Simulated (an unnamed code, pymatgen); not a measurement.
**An unknown phase: cell and symmetry from its lines**

A single-phase powder gives the lines below with neutrons of λ = 1.594 Å. Its formula is K2RbRh.

Calculated pattern (pymatgen): kinematic powder neutron diffraction, constant wavelength, bound coherent scattering lengths of natural elements, Lorentz factor 1/(sin² θ cos θ), nuclear scattering alone, no thermal factor. Listed are lines of intensity 1 or more between 5° and 55°.

| 2θ (°) | I |
| --- | --- |
| 16.775 | 8.2 |
| 23.413 | 23.4 |
| 23.612 | 4.9 |
| 26.223 | 13.2 |
| 28.942 | 100.0 |
| 31.293 | 18.9 |
| 33.350 | 30.3 |
| 33.924 | 27.7 |
| 37.424 | 5.3 |
| 37.554 | 27.6 |
| 41.270 | 2.3 |
| 41.631 | 16.0 |
| 43.376 | 10.4 |
| 47.882 | 6.3 |
| 48.309 | 31.3 |
| 49.453 | 4.2 |
| 50.987 | 2.5 |
| 51.090 | 36.0 |
| 51.396 | 6.1 |
| 51.903 | 1.0 |
| 52.590 | 7.5 |
| 53.962 | 26.1 |
| 54.060 | 8.7 |
| 54.842 | 1.1 |

Q: What are the crystal system, the lattice parameters and the possible space groups?

A cell with tetragonal axes accounts for every line: 1/d² = (h² + k²)/a² + l²/c². Least squares over the listed lines gives 1/a² = 0.016202 and 1/c² = 0.033497 Å⁻².

```
2θ (°)  1/d² obs  hkl  1/d² calc
16.775   0.03350  001    0.03350
23.413   0.06481  200    0.06481
23.612   0.06590  111    0.06590
26.223   0.08101  210    0.08101
28.942   0.09831  201    0.09831
31.293   0.11451  211    0.11451
33.350   0.12962  220    0.12962
33.924   0.13399  002    0.13399
37.424   0.16203  310    0.16202
37.554   0.16311  221    0.16312
41.270   0.19552  311    0.19552
41.631   0.19880  202    0.19880
43.376   0.21500  212    0.21500
47.882   0.25924  400    0.25924
48.309   0.26360  222    0.26361
49.453   0.27544  410    0.27544
50.987   0.29164  330    0.29164
51.090   0.29274  401    0.29274
```

(The table shows the first 18 lines; the rest index alike.) Cell: a = 7.8562 Å, c = 5.4638 Å; volume 337.2 Å³.

In the true structure no condition holds for general hkl: the lattice is primitive. Further conditions: 0kl: k=2n (conditions on zones mark glide planes, those on rows screw axes). Absences alone leave P4bm, P-4b2 and P4/mbm; intensities must choose among them.

In the model, 2 formula units of K2RbRh fill the cell, 42.2 Å³ a site, density 2.63 g/cm³.

The pattern was computed from this structure, K2RbRh, P4/mbm (no. 127):

| site | atom | x | y | z |
| --- | --- | --- | --- | --- |
| 2d | Rh | 0 | 1/2 | 0 |
| 2a | Rb | 0 | 0 | 0 |
| 4h | K | 1/3 | 1/6 | 1/2 |

The structure is made up (other elements in a known structure type) and was relaxed with DFT (PBE) in that symmetry; it need not be stable.

Wall times of the underlying runs (K2RbRh), all on 4 threads of Arm Neoverse V2, shared host:

| program | run | level | atoms | k-mesh | cutoff | wall time |
| --- | --- | --- | --- | --- | --- | --- |
| pymatgen | neutron powder pattern | – | – | – | – | 1.2 s |
| unnamed code | cell relaxation | PBE | 8 | 4×4×5 | 420 eV | 17 s |

[Logs are printed without paths, hosts, clocks, repeated set-up lines and the standing remarks that a program may print on its own settings, such as how far it seeks lower states.]

[A formula made up here can match a known compound.]
